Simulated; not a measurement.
# TiC/MgO/NbN: predicting the conductance of a thicker barrier

Set-up. Plane waves with PAW datasets, PBE. Interfaces are relaxed in a short slab (with D3(BJ) where the barrier is layered), set between ideal electrode layers that go on as semi-infinite leads, and the zero-bias conductance G at 300 K comes from T(E) on a typed mesh. The error is the largest of the program's estimates from energy step, mesh, the leads' potential steps and neutrality; its separate bound for narrow resonances between the energies solved isn't counted and can be far larger. The lower electrode is TiC (rock salt 111), the upper NbN (rock salt 111) and the barrier MgO (rock salt 111), on a net of side 3.033 Å; d is the distance between the electrodes' last planes.

What is known so far:

```
planes in the barrier  d (Å)  G (S/m²)  error (%)  lead step (meV)
                    4   7.53   6.70e11         48               33
                    6   9.97   7.32e10         55               33
                    8  12.42    7.11e9         36               33
                   12  17.32    2.49e8         31               33
                   14  19.77    5.94e7         36               33
                   16  22.22    1.49e7         39               33
```

**Question.** A further run has 18 planes, d = 24.67 Å. Fit G ∝ exp(−βd) to the rows shown and predict its conductance.

A: Take y = ln G: 27.23, 25.02, 22.69, 19.33, 17.90 and 16.51. The means are d = 14.87 Å and y = 21.45; Σ(Δd Δy) = −121.79 and Σ(Δd)² = 167.92, so the slope is −0.725 Å⁻¹ (β = 0.725 Å⁻¹). At d = 24.67 Å, y = 21.45 − 0.725 × 9.80 = 14.34, or G = 1.69e6 S/m².

What the calculation gave: The run gave 3.81e6 S/m², with an error estimate of 41 % and a lead step of 33 meV. The prediction is 0.444 times that, too low by a factor of 2.3. Step by step the slopes are 0.91, 0.95, 0.68, 0.58, 0.57 and 0.56 Å⁻¹. How much of this is a real bend and how much error of the rows wasn't traced.

Caveats: The interfaces are ideal, one cell wide, strained to a common net and relaxed from one registry with their symmetry kept. PBE's gaps are too small, so true decay constants are likely larger where the Fermi level lies deep in a gap. No spin-orbit coupling, phonons, disorder or image charges enter. The rows shown are chosen by tests on error estimates (under 100 to 120 %), lead steps (under 150 meV, though the program warns over 25), intact interfaces and, for fits, a steady trend in the rows shown; the data set holds 414 series of this kind, and not all pass.

Wall times in the study that this comes from, which may hold more runs than are used here (PBE, cutoff 420 eV), all on 4 threads of Arm Neoverse V1, shared host:

| run | formula | atoms | k-mesh | wall time |
| --- | --- | --- | --- | --- |
| cell relaxation | TiC | 6 | 12×12×4 | 4.1 s |
| cell relaxation | NbN | 6 | 12×12×4 | 15 s |
| relaxation of atoms | Mg3Ti2Nb2C2N2O3 | 14 | 8×8×1 | 34 s |
| SCF and transmission | Mg2Ti7Nb8C8N7O2 | 34 | 12×12×1 | 3.2 min |
| SCF and transmission | Mg3Ti7Nb8C8N7O3 | 36 | 12×12×1 | 3.7 min |
| SCF and transmission | Mg4Ti7Nb8C8N7O4 | 38 | 12×12×1 | 3.6 min |
| SCF and transmission | Mg6Ti7Nb8C8N7O6 | 42 | 12×12×1 | 4.2 min |
| SCF and transmission | Mg7Ti7Nb8C8N7O7 | 44 | 12×12×1 | 4.6 min |
| SCF and transmission | Mg8Ti7Nb8C8N7O8 | 46 | 12×12×1 | 5.4 min |
| SCF and transmission | Mg9Ti7Nb8C8N7O9 | 48 | 12×12×1 | 5.8 min |

[Logs are printed without paths, hosts, clocks, repeated set-up lines and the standing remarks that a program may print on its own settings, such as how far it seeks lower states.]
